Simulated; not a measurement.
# How fast states decay through NaMg2AgF6

Aim: relax a made-up compound, NaMg2AgF6, and see how good a tunnel barrier it would be. It is built by putting Na for part of the Ag in the MgAgF3 structure of space group R-3c, with the volume rescaled by atomic radii. The parent structure comes from the Materials Project.

Main program and level: unnamed code; PBE DFT, plane waves, PAW files, in the first sound run; inputs show where later runs differ.

The structure was built from a prototype and need not be the compound's stable phase.

### 1. The structure

The structure is trigonal, space group R32 (No. 155). The conventional cell has a = 5.606 Å, b = 5.606 Å, c = 13.772 Å, α = 90.00°, β = 90.00°, γ = 120.00°. Nearest to Mg lie 6 F at 2.01 Å. Nearest to Na lie 9 F at 2.46 to 2.83 Å. Nearest to Ag lie 3 F at 2.46 Å. Nearest to F lie 2 Mg at 2.01 Å and 1 Na at 2.46 Å. Nearest to F lie 2 Mg at 2.01 Å and 1 Ag at 2.46 Å and 2 Na at 2.83 Å. It derives from MgAgF3. Na for part of the Ag in the MgAgF3 structure of space group R-3c. Farther neighbours and most contacts between anions are not listed.

### 2. Relaxing the new crystal

The substituted atoms don't fit the parent's cell, so cell and atoms relax together. A small smearing keeps the run stable in case the gap closes on the way.

input.yaml

```yaml
crystal:
  lattice:
    - [2.8029524584, 1.6182853564, 4.5908030034]
    - [-2.8029524584, 1.6182853564, 4.5908030034]
    - [0.0, -3.2365707128, 4.5908030034]
  atoms:
    - { symbol: Mg, position: [0.0, 0.0, 0.0] }
    - { symbol: Mg, position: [0.5, 0.5, 0.5] }
    - { symbol: Na, position: [0.25, 0.25, 0.25] }
    - { symbol: Ag, position: [0.75, 0.75, 0.75] }
    - { symbol: F, position: [0.8115764, 0.25, 0.6884236] }
    - { symbol: F, position: [0.6884236, 0.8115764, 0.25] }
    - { symbol: F, position: [0.25, 0.6884236, 0.8115764] }
    - { symbol: F, position: [0.3115764, 0.1884236, 0.75] }
    - { symbol: F, position: [0.1884236, 0.75, 0.3115764] }
    - { symbol: F, position: [0.75, 0.3115764, 0.1884236] }
kpoints:
  mp_grid: { grid: [6, 6, 6] }
scf:
  occupations: { method: gaussian, width: 0.03 }
hamiltonian:
  xc: pbe
output:
  forces: true
  stress: true
relax:
  f_tol: 0.02
  max_steps: 60
  cell: {}
```

Command:

```
$ dft run input.yaml --threads 2 --pin off --max-ram 4096MiB --backend cpu --events-out ev --progress --plain --runs-dir out
```

Numbers of over 12 decimals in the logs are rounded to 6 here.

What it wrote:

```text
Engine: dft, x86_64-unknown-linux-gnu
Pseudopotentials: kind: paw
Pseudopotential: Mg, paw, valence charge 10, recommended cutoff 420 eV (normal), Mg.paw
Pseudopotential: Na, paw, valence charge 9, recommended cutoff 420 eV (normal), Na.paw
Pseudopotential: Ag, paw, valence charge 19, recommended cutoff 420 eV (normal), Ag.paw
Pseudopotential: F, paw, valence charge 7, recommended cutoff 420 eV (normal), F.paw
Functional definition: PBE
  parameter kappa = 0.804
  parameter beta = 0.066725
  exchange = pbe_x(kappa = kappa, mu = beta*pi^2/3)
  correlation = pbe_c(beta = beta)
Crystal: 10 atoms, lattice volume = 124.943 Å³
Basis set: ecut = 420 eV, 2427 PW (Γ), exchange–correlation on 80×80×80 points (8 copies of the dense FFT grid, shifted against one another)
Bands: 55, of which v1, the nominal top of the filled ones, is band 45 counted from 1 (44 counted from 0)
Symmetry: 6 space group operations
Space group: R32 (ITA 155), of the structure as read, at distance tolerance 5.0e-5 Å
k-points: 32 of 216 (time reversal used)
Non-local potential: Mg, projectors of the file, l = 0: 3, l = 1: 2, l = 2: 1
Non-local potential: Na, projectors of the file, l = 0: 3, l = 1: 2, l = 2: 1
Non-local potential: Ag, projectors of the file, l = 0: 3, l = 1: 2, l = 2: 2, l = 3: 1
Non-local potential: F, projectors of the file, l = 0: 2, l = 1: 2, l = 2: 1
PAW form: soft (Blöchl's): semilocal exchange-correlation on the pseudo side does not see the compensation charge
PAW one-centre angular grid: Mg, 110 points (default); XC on 64 Gauss nodes
PAW one-centre angular grid: Na, 110 points (default); XC on 64 Gauss nodes
PAW one-centre angular grid: Ag, 590 points (default); XC on 64 Gauss nodes
PAW one-centre angular grid: F, 110 points (default); XC on 64 Gauss nodes
Initial density: superposition of atomic densities (neutral atoms: chi_scale 0, normalization atom), corrected by the library's trained network
Initial wavefunctions: pseudopotential atomic-orbital guess
Functional: x = pbe(κ = 0.804, μ = 0.219515), c = pbe(β = 0.066725)
SCF iter   1: F=—  HF=-17786.603869 eV  |F-HF|=—  |Δ(HF+E_count)|=         —  Δρ=1.24e-3  dr2=1.29e-3  ethr=1.77e-3  ⟨swp⟩=6.0  Hψ=6493  notcnv=0  defer=7
preconditioner: auto → Resta (q_TF=auto, 2.583 Å⁻¹)  ε∞=3.3  [insulator: Δε(μ)=2.888 eV  Ē_g=17.713 eV  σ=0.030 eV  W_gap=1.00  n_scr=26 (ndim 8)  ℏωp=26.6 eV  f_vac=0.093  D(μ)=0.00/eV (n_scr^D=0)  ε∞_Penn≈3.3]
SCF iter   2: F=—  HF=-17786.603511 eV  |F-HF|=—  |Δ(HF+E_count)|=   3.58e-4  Δρ=5.01e-4  dr2=1.85e-4  ethr=1.44e-6  ⟨swp⟩=3.1  Hψ=3729  notcnv=0  defer=105
SCF iter   3: F=—  HF=-17786.603775 eV  |F-HF|=—  |Δ(HF+E_count)|=   2.64e-4  Δρ=2.08e-4  dr2=4.61e-5  ethr=2.06e-7  ⟨swp⟩=2.9  Hψ=2839  notcnv=0  defer=105
SCF iter   4: F=—  HF=-17786.603830 eV  |F-HF|=—  |Δ(HF+E_count)|=   5.47e-5  Δρ=1.04e-4  dr2=8.74e-6  ethr=5.13e-8  ⟨swp⟩=2.0  Hψ=2436  notcnv=0  defer=105
SCF iter   5: F=—  HF=-17786.603829 eV  |F-HF|=—  |Δ(HF+E_count)|=   1.05e-6  Δρ=2.61e-5  dr2=5.90e-7  ethr=9.71e-9  ⟨swp⟩=2.0  Hψ=2532  notcnv=0  defer=105
SCF iter   6: F=-17786.603830 eV  HF=-17786.603830 eV  |F-HF|=1.08e-8  |Δ(HF+E_count)|=   8.33e-7  Δρ=7.02e-6  dr2=4.18e-8  ethr=1.11e-10  ⟨swp⟩=4.0  Hψ=5792  notcnv=0
SCF 1 converged in 6 iterations: F = -17786.603830 eV  dr2 = 4.18e-8
  greatest PAW one-centre occupation: 1.000 electrons in one spin orbital (limit 2), on the Mg atom at site 1 (counted from 0), in its partial waves of l = 0
relax step   1: F+E_penalty+E_count = -17786.60382970 eV  Δ(F+E_penalty+E_count) = +0.000e0 eV  max|allowed force component| = 1.653e-1 eV/Å  Δτ_max = 0.0000 Å  P = -0.731 GPa  Ω = 124.943 Å³  (6 SCF iters, dr2 threshold 1.00e-7 eV, accepted)
Crystal: 10 atoms, lattice volume = 124.232 Å³
Basis set: ecut = 420 eV, 2421 PW (Γ), exchange–correlation on 80×80×80 points (8 copies of the dense FFT grid, shifted against one another)
Initial density: handed on by an earlier stage of this run
Initial wavefunctions: those handed on with the density
iter 1 solved again at ethr=2.98e-6 eV; its pass at ethr=3.10e-3 eV (dr2=2.68e-3 eV) is discarded
SCF iter   1: F=—  HF=-17786.621564 eV  |F-HF|=—  |Δ(HF+E_count)|=         —  Δρ=2.39e-3  dr2=2.83e-3  ethr=2.98e-6  ⟨swp⟩=2.8  Hψ=6590  notcnv=0
preconditioner: auto → Resta (q_TF=auto, 2.586 Å⁻¹)  ε∞=3.3  [insulator: Δε(μ)=2.909 eV  Ē_g=17.758 eV  σ=0.030 eV  W_gap=1.00  n_scr=26 (ndim 8)  ℏωp=26.7 eV  f_vac=0.089  D(μ)=0.00/eV (n_scr^D=0)  ε∞_Penn≈3.3]
SCF iter   2: F=—  HF=-17786.620940 eV  |F-HF|=—  |Δ(HF+E_count)|=   6.25e-4  Δρ=1.15e-3  dr2=5.96e-4  ethr=2.98e-6  ⟨swp⟩=2.6  Hψ=2656  notcnv=0
SCF iter   3: F=—  HF=-17786.620893 eV  |F-HF|=—  |Δ(HF+E_count)|=   4.70e-5  Δρ=2.73e-4  dr2=5.46e-5  ethr=6.63e-7  ⟨swp⟩=2.0  Hψ=2405  notcnv=0
SCF iter   4: F=—  HF=-17786.620888 eV  |F-HF|=—  |Δ(HF+E_count)|=   4.52e-6  Δρ=8.69e-5  dr2=6.53e-6  ethr=6.07e-8  ⟨swp⟩=2.1  Hψ=2682  notcnv=0
SCF iter   5: F=-17786.620889 eV  HF=-17786.620889 eV  |F-HF|=2.18e-7  |Δ(HF+E_count)|=   1.34e-6  Δρ=2.70e-5  dr2=7.04e-7  ethr=1.11e-9  ⟨swp⟩=4.0  Hψ=5825  notcnv=0
SCF 2 converged in 5 iterations: F = -17786.620889 eV  dr2 = 7.04e-7
relax step   2: F+E_penalty+E_count = -17786.62088918 eV  Δ(F+E_penalty+E_count) = -1.706e-2 eV  max|allowed force component| = 1.307e-1 eV/Å  Δτ_max = 0.0247 Å  P = -0.374 GPa  Ω = 124.232 Å³  energy of the carried Pulay correction = +2.452e-3 eV  (5 SCF iters, dr2 threshold 1.00e-6 eV, accepted)
Crystal: 10 atoms, lattice volume = 122.734 Å³
iter 1 solved again at ethr=2.83e-5 eV; its pass at ethr=3.10e-3 eV (dr2=2.55e-2 eV) is discarded
SCF iter   1: F=—  HF=-17786.648389 eV  |F-HF|=—  |Δ(HF+E_count)|=         —  Δρ=7.51e-3  dr2=2.56e-2  ethr=2.83e-5  ⟨swp⟩=2.5  Hψ=6911  notcnv=0
preconditioner: auto → Resta (q_TF=auto, 2.591 Å⁻¹)  ε∞=3.3  [insulator: Δε(μ)=2.933 eV  Ē_g=17.829 eV  σ=0.030 eV  W_gap=1.00  n_scr=26 (ndim 8)  ℏωp=26.8 eV  f_vac=0.084  D(μ)=0.00/eV (n_scr^D=0)  ε∞_Penn≈3.3]
SCF iter   2: F=—  HF=-17786.643055 eV  |F-HF|=—  |Δ(HF+E_count)|=   5.33e-3  Δρ=3.53e-3  dr2=5.21e-3  ethr=2.83e-5  ⟨swp⟩=2.2  Hψ=2724  notcnv=0
SCF iter   3: F=—  HF=-17786.642788 eV  |F-HF|=—  |Δ(HF+E_count)|=   2.67e-4  Δρ=9.16e-4  dr2=5.20e-4  ethr=5.79e-6  ⟨swp⟩=2.1  Hψ=2905  notcnv=0
SCF iter   4: F=—  HF=-17786.642752 eV  |F-HF|=—  |Δ(HF+E_count)|=   3.59e-5  Δρ=2.74e-4  dr2=6.35e-5  ethr=5.78e-7  ⟨swp⟩=2.0  Hψ=2744  notcnv=0
SCF iter   5: F=—  HF=-17786.642765 eV  |F-HF|=—  |Δ(HF+E_count)|=   1.37e-5  Δρ=7.29e-5  dr2=5.24e-6  ethr=7.06e-8  ⟨swp⟩=2.0  Hψ=2614  notcnv=0
SCF iter   6: F=-17786.642765 eV  HF=-17786.642765 eV  |F-HF|=5.21e-7  |Δ(HF+E_count)|=   9.94e-8  Δρ=3.11e-5  dr2=8.84e-7  ethr=1.11e-9  ⟨swp⟩=4.0  Hψ=5792  notcnv=0
SCF 3 converged in 6 iterations: F = -17786.642765 eV  dr2 = 8.84e-7
relax step   3: F+E_penalty+E_count = -17786.64276479 eV  Δ(F+E_penalty+E_count) = -2.188e-2 eV  max|allowed force component| = 3.281e-2 eV/Å  Δτ_max = 0.0802 Å  P = +0.350 GPa  Ω = 122.734 Å³  energy of the carried Pulay correction = +7.666e-3 eV  (6 SCF iters, dr2 threshold 1.00e-6 eV, accepted)
[...]
relax step   4: F+E_penalty+E_count = -17786.64251739 eV  Δ(F+E_penalty+E_count) = +2.474e-4 eV  max|allowed force component| = 1.263e-2 eV/Å  Δτ_max = 0.0092 Å  P = +0.136 GPa  Ω = 123.090 Å³  energy of the carried Pulay correction = +6.423e-3 eV  (5 SCF iters, dr2 threshold 3.53e-7 eV, accepted)
[...]
relax step   5: F+E_penalty+E_count = -17786.64219645 eV  Δ(F+E_penalty+E_count) = +3.209e-4 eV  max|allowed force component| = 3.253e-3 eV/Å  Δτ_max = 0.0038 Å  P = +0.031 GPa  Ω = 123.242 Å³  energy of the carried Pulay correction = +5.892e-3 eV  (5 SCF iters, dr2 threshold 6.34e-8 eV, accepted)
[...]
relax step   6: F+E_penalty+E_count = -17786.63665875 eV  Δ(F+E_penalty+E_count) = +5.538e-3 eV  max|allowed force component| = 3.241e-3 eV/Å  Δτ_max = 0.0000 Å  P = -0.065 GPa  Ω = 123.242 Å³  stress off target by 7.82e-2 GPa  SCF on the basis re-selected at this cell (its energy is not comparable with the rows above)  (6 SCF iters)
[...]
relax step   7: F+E_penalty+E_count = -17786.63706513 eV  Δ(F+E_penalty+E_count) = -4.064e-4 eV  max|allowed force component| = 3.724e-4 eV/Å  Δτ_max = 0.0020 Å  P = +0.000 GPa  Ω = 123.137 Å³  energy of the carried Pulay correction = +3.646e-4 eV  (5 SCF iters, dr2 threshold 1.53e-8 eV, accepted)
iter 1 solved again at ethr=1.31e-7 eV; its pass at ethr=3.10e-3 eV (dr2=1.18e-4 eV) is discarded
SCF iter   1: F=—  HF=-17786.636701 eV  |F-HF|=—  |Δ(HF+E_count)|=         —  Δρ=1.14e-5  dr2=3.64e-8  ethr=1.31e-7  ⟨swp⟩=3.9  Hψ=11008  notcnv=0
eigensolver tolerance schedule: the retry pair's looser diagonalisation over-reported the residual by 3243.99 of it (diagonalisation noise at 0.16 of the residual, at the tolerance the schedule requests for it); recorded, not acted on — ethr = c·dr2/N_el stays at c = 1.0e-1
preconditioner: auto → Resta (q_TF=auto, 2.589 Å⁻¹)  ε∞=3.3  [insulator: Δε(μ)=2.903 eV  Ē_g=17.814 eV  σ=0.030 eV  W_gap=1.00  n_scr=26 (ndim 8)  ℏωp=26.8 eV  f_vac=0.087  D(μ)=0.00/eV (n_scr^D=0)  ε∞_Penn≈3.3]
SCF iter   2: F=—  HF=-17786.636690 eV  |F-HF|=—  |Δ(HF+E_count)|=   1.05e-5  Δρ=4.63e-6  dr2=8.30e-9  ethr=4.05e-11  ⟨swp⟩=3.3  Hψ=3871  notcnv=0
SCF iter   3: F=—  HF=-17786.636690 eV  |F-HF|=—  |Δ(HF+E_count)|=   4.80e-9  Δρ=2.33e-6  dr2=2.13e-9  ethr=9.22e-12  ⟨swp⟩=1.0  Hψ=1761  notcnv=0
SCF iter   4: F=-17786.636690 eV  HF=-17786.636690 eV  |F-HF|=0.00e0  |Δ(HF+E_count)|=   1.94e-9  Δρ=3.09e-7  dr2=8.98e-11  ethr=1.00e-12  ⟨swp⟩=3.0  Hψ=6930  notcnv=0
SCF 8 converged in 4 iterations: F = -17786.636690 eV  dr2 = 8.98e-11
relax step   8: F+E_penalty+E_count = -17786.63669038 eV  Δ(F+E_penalty+E_count) = +3.747e-4 eV  max|allowed force component| = 3.836e-4 eV/Å  Δτ_max = 0.0000 Å  P = -0.003 GPa  Ω = 123.137 Å³  stress off target by 3.47e-3 GPa  SCF on the basis re-selected at this cell (its energy is not comparable with the rows above)  (4 SCF iters)
basis re-selected at this cell: Δ(F+E_penalty+E_count) = +3.747e-4 eV, ΔP = -0.003 GPa vs the last step (what re-selecting the basis moved, of the pressure what is left beyond the Pulay correction that the steps carried, after the strain that the cell walked since its last selection, with what the two solves' SCF thresholds leave and, on support functions, any second-order correction that the steps lacked; it is no m [...]
SCF converged after 4 iterations
Free energy (F): -17786.636690 eV
Harris-Foulkes:  -17786.636690 eV  (|F-HF|=0.00e0)
Internal energy: -17786.636690 eV  (E = F + TS)
E sigma→0 (E₀):  -17786.636690 eV
Fermi energy:    6.187445 eV
--- Per-component energies (eV) ---
  E_band       = -1424.374604
  E_kinetic    = 2048.112405
  E_local      = -10258.455006  (includes V_loc(G=0)·N_el)
  E_nonlocal   = 830.726384
  E_hartree    = 3920.774874
  E_xc         = -762.374134
  E_vxc        = -975.385196  (∫ρ·V_xc dr)
  E_paw        = -5958.200809  (= ΣΔE_a)
  E_vpaw       = -910.935806  (= ΣTr[D̂ρ^β])
  E_aug_tail   = 0.012785  (compensation charges beyond the density's cutoff)
  E_ewald      = -7607.233188
  E_smearing   = -0.000000  (= −TS)
  E_closure    = -0.000000  (closes the sum)
  Σ components = -17786.636690   (vs F -17786.636690, Δ=0.00e0)
--- Forces (eV/Å), atoms counted from 1 ---
  atom   1  Mg    -0.00000000    -0.00000000     0.00006429
  atom   2  Mg    -0.00000000     0.00000000    -0.00006429
  atom   3  Na    -0.00000000     0.00000000    -0.00000000
  atom   4  Ag    -0.00000000     0.00000000    -0.00000000
  atom   5  F      0.00019180     0.00033221    -0.00000000
  atom   6  F     -0.00038361    -0.00000000     0.00000000
  atom   7  F      0.00019180    -0.00033221     0.00000000
  atom   8  F     -0.00030988     0.00000000    -0.00000000
  atom   9  F      0.00015494     0.00026837     0.00000000
  atom  10  F      0.00015494    -0.00026837     0.00000000
  max |Σ_I F_I| component: 2.80e-17 eV/Å
--- Stress (GPa, compression-positive) ---
       -0.003470       0.000000      -0.000000
        0.000000      -0.003470       0.000000
       -0.000000       0.000000      -0.003020
  P = ⅓ Tr σ = -0.0033 GPa (-0.033 kbar)
--- Relaxed structure (6 steps of the walk, 6 accepted, 2 SCFs on fresh bases) ---
  F+E_penalty+E_count = -17786.63669038 eV   max|allowed force component| = 3.836e-4 eV/Å   (the final SCF, on the basis selected at the relaxed cell)
  cell:  # Å, volume = 123.1371 Å³
    - [2.786148, 1.608583, 4.579203]
    - [-2.786148, 1.608583, 4.579203]
    - [0, -3.217166, 4.579203]
  atoms:
    - { symbol: Mg, position: [-0.00117675, -0.00117675, -0.00117675] }
    - { symbol: Mg, position: [0.501177, 0.501177, 0.501177] }
    - { symbol: Na, position: [0.25, 0.25, 0.25] }
    - { symbol: Ag, position: [0.750000, 0.750000, 0.750000] }
    - { symbol: F, position: [0.829458, 0.250000, 0.670542] }
    - { symbol: F, position: [0.670542, 0.829458, 0.250000] }
    - { symbol: F, position: [0.250000, 0.670542, 0.829458] }
    - { symbol: F, position: [0.314774, 0.185226, 0.75] }
    - { symbol: F, position: [0.185226, 0.750000, 0.314774] }
    - { symbol: F, position: [0.75, 0.314774, 0.185226] }
```

It took 47 s on 2 threads of Intel Xeon Platinum 8488C (Sapphire Rapids), shared host; peak memory 0.56 GiB; 91 s of CPU time.

The steps of the relaxation:

| step | energy less that of the first step (eV) | largest force component (eV/Å) | pressure (GPa) | volume (Å³) |
| --- | --- | --- | --- | --- |
| 1 | 0.0000 | 0.1653 | -0.73 | 124.94 |
| 2 | -0.0171 | 0.1307 | -0.37 | 124.23 |
| 3 | -0.0389 | 0.0328 | 0.35 | 122.73 |
| 4 | -0.0387 | 0.0126 | 0.14 | 123.09 |
| 5 | -0.0384 | 0.0033 | 0.03 | 123.24 |
| 6* | -0.0328 | 0.0032 | -0.06 | 123.24 |
| 7 | -0.0332 | 0.0004 | 0.00 | 123.14 |
| 8* | -0.0329 | 0.0004 | 0.00 | 123.14 |

Relaxation steps marked * repeat the geometry before them on a plane-wave basis chosen anew for their cell, so energy and pressure can jump there.

Forces are held to the 6 operations that the run works with; a distortion that breaks them can't arise in this run.

| conventional cell, symmetrised | before | after | change |
| --- | --- | --- | --- |
| a (Å) | 5.606 | 5.572 | -0.6 % |
| b (Å) | 5.606 | 5.572 | -0.6 % |
| c (Å) | 13.772 | 13.738 | -0.3 % |
| volume (Å³/atom) | 12.49 | 12.31 | -1.4 % |

The atoms that moved most (Å, as changes of fractional coordinates times the final cell):

| atom | dx | dy | dz | length |
| --- | --- | --- | --- | --- |
| F7 | 0.050 | -0.086 | 0.000 | 0.100 |
| F5 | 0.050 | 0.086 | 0.000 | 0.100 |
| F6 | -0.100 | 0.000 | 0.000 | 0.100 |
| F8 | 0.018 | 0.000 | 0.000 | 0.018 |
| F10 | -0.009 | 0.015 | 0.000 | 0.018 |
| F9 | -0.009 | -0.015 | 0.000 | 0.018 |
| Mg1 | 0.000 | 0.000 | -0.016 | 0.016 |
| Mg2 | 0.000 | 0.000 | 0.016 | 0.016 |

This step gave:

```yaml
free_energy: -17786.6367 eV
fermi_energy: 6.187 eV
pressure: -0.003320 GPa
```

The largest force component on a free atom ends at 3.8e-4 eV/Å.

### 3. Band edges

The energy window and the wavevectors of the next steps follow from the band edges, so these are searched first, off the mesh as well.

input.yaml

```yaml
crystal:
  lattice:
    - [2.7861476268, 1.6085830824, 4.5792029081]
    - [-2.7861476268, 1.6085830824, 4.5792029081]
    - [0.0, -3.2171661647, 4.5792029081]
  atoms:
    - { symbol: Mg, position: [-0.0011767494, -0.0011767494, -0.0011767494] }
    - { symbol: Mg, position: [0.5011767494, 0.5011767494, 0.5011767494] }
    - { symbol: Na, position: [0.25, 0.25, 0.25] }
    - { symbol: Ag, position: [0.75, 0.75, 0.75] }
    - { symbol: F, position: [0.8294575587, 0.25, 0.6705424413] }
    - { symbol: F, position: [0.6705424413, 0.8294575587, 0.25] }
    - { symbol: F, position: [0.25, 0.6705424413, 0.8294575587] }
    - { symbol: F, position: [0.3147743477, 0.1852256523, 0.75] }
    - { symbol: F, position: [0.1852256523, 0.75, 0.3147743477] }
    - { symbol: F, position: [0.75, 0.3147743477, 0.1852256523] }
kpoints:
  mp_grid: { grid: [6, 6, 6] }
  band_path: { path: [VBM, CBM], npoints: 30 }
scf:
  occupations: { method: fixed }
hamiltonian:
  xc: pbe
output:
  eigenvalues: true
  write_potential: true
  write_density: true
  volumetric_format: npy
```

What it wrote:

```text
[...]
Crystal: 10 atoms, lattice volume = 123.137 Å³
Basis set: ecut = 420 eV, 2421 PW (Γ)
Bands: 55, of which v1, the nominal top of the filled ones, is band 45 counted from 1 (44 counted from 0)
Symmetry: 6 space group operations
[...]
k-points: 32 of 216 (time reversal used)
[...]
SCF iter   1: F=—  HF=-17786.637107 eV  |F-HF|=—  |Δ(HF+E_count)|=         —  Δρ=1.38e-3  dr2=1.67e-3  ethr=1.77e-3  ⟨swp⟩=4.9  Hψ=5562  notcnv=0  defer=256
[...]
SCF iter   6: F=-17786.636903 eV  HF=-17786.636903 eV  |F-HF|=5.11e-8  |Δ(HF+E_count)|=   9.52e-7  Δρ=1.02e-5  dr2=8.91e-8  ethr=1.11e-10  ⟨swp⟩=8.7  Hψ=7619  notcnv=0
SCF 1 converged in 6 iterations: F = -17786.636903 eV  dr2 = 8.91e-8
[...]
NSCF: frozen V_eff on 32 k-points
[...]
SCF converged after 6 iterations
Free energy (F): -17786.636903 eV
[...]
Internal energy: -17786.636903 eV  (E = F + TS)
E sigma→0 (E₀):  -17786.636903 eV
Fermi energy:    4.735664 eV
[...]
--- Band table (eV; the first three rows and the last of 32) ---
  k-point 0: bands = [... 41 lower, 4.0847, 4.1891, 4.3945, 4.3945, 7.6386, 12.5419, 15.1139, 15.4552, ... 6 higher]
  k-point 1: bands = [... 41 lower, 4.1378, 4.2754, 4.4120, 4.4697, 8.0025, 12.5130, 14.6554, 14.8470, ... 6 higher]
  k-point 2: bands = [... 41 lower, 4.1904, 4.3899, 4.4969, 4.6288, 8.8729, 12.0069, 14.2569, 14.4622, ... 6 higher]
  k-point 31: bands = [... 41 lower, 4.2884, 4.4099, 4.5054, 4.5054, 9.4860, 11.2224, 14.5169, 14.7980, ... 6 higher]
```

Wall time 30 s (2 threads); peak memory 0.51 GiB.

The column dr2 measures how far the density is from self-consistency, as an energy; F and HF (Harris–Foulkes) agree once it is small.

Numbers from this step:

```yaml
free_energy: -17786.6369 eV
fermi_energy: 4.736 eV
gap_on_the_k_mesh: 2.903 eV
gap_on_path: 2.902 eV, by band count; negative where bands overlap
direct_gap_on_path: 3.244 eV
edge_places_on_path: 0, 0.7293 1/A along the path
```

Electronic bands along the path, in eV, zero at the Fermi level (highest filled level under fixed occupations); v1 is the highest filled band, c1 the lowest empty one:

| point | v4 | v3 | v2 | v1 | c1 | c2 |
| --- | --- | --- | --- | --- | --- | --- |
| VBM | -0.45 | -0.29 | -0.08 | 0.00 | 5.24 | 7.24 |
| halfway | -0.56 | -0.35 | -0.29 | -0.18 | 3.75 | 7.78 |
| CBM | -0.65 | -0.55 | -0.34 | -0.34 | 2.90 | 7.81 |

The searched edges give 2.90 eV, as on the mesh.

(Part 1 of 3 ends here.)

[Logs are printed without paths, hosts, clocks, repeated set-up lines and the standing remarks that a program may print on its own settings, such as how far it seeks lower states.]

[Hosts, paths, dates, database ids (printed as entryN), source tags and the programs' standing remarks are cut or masked in the printed files.]
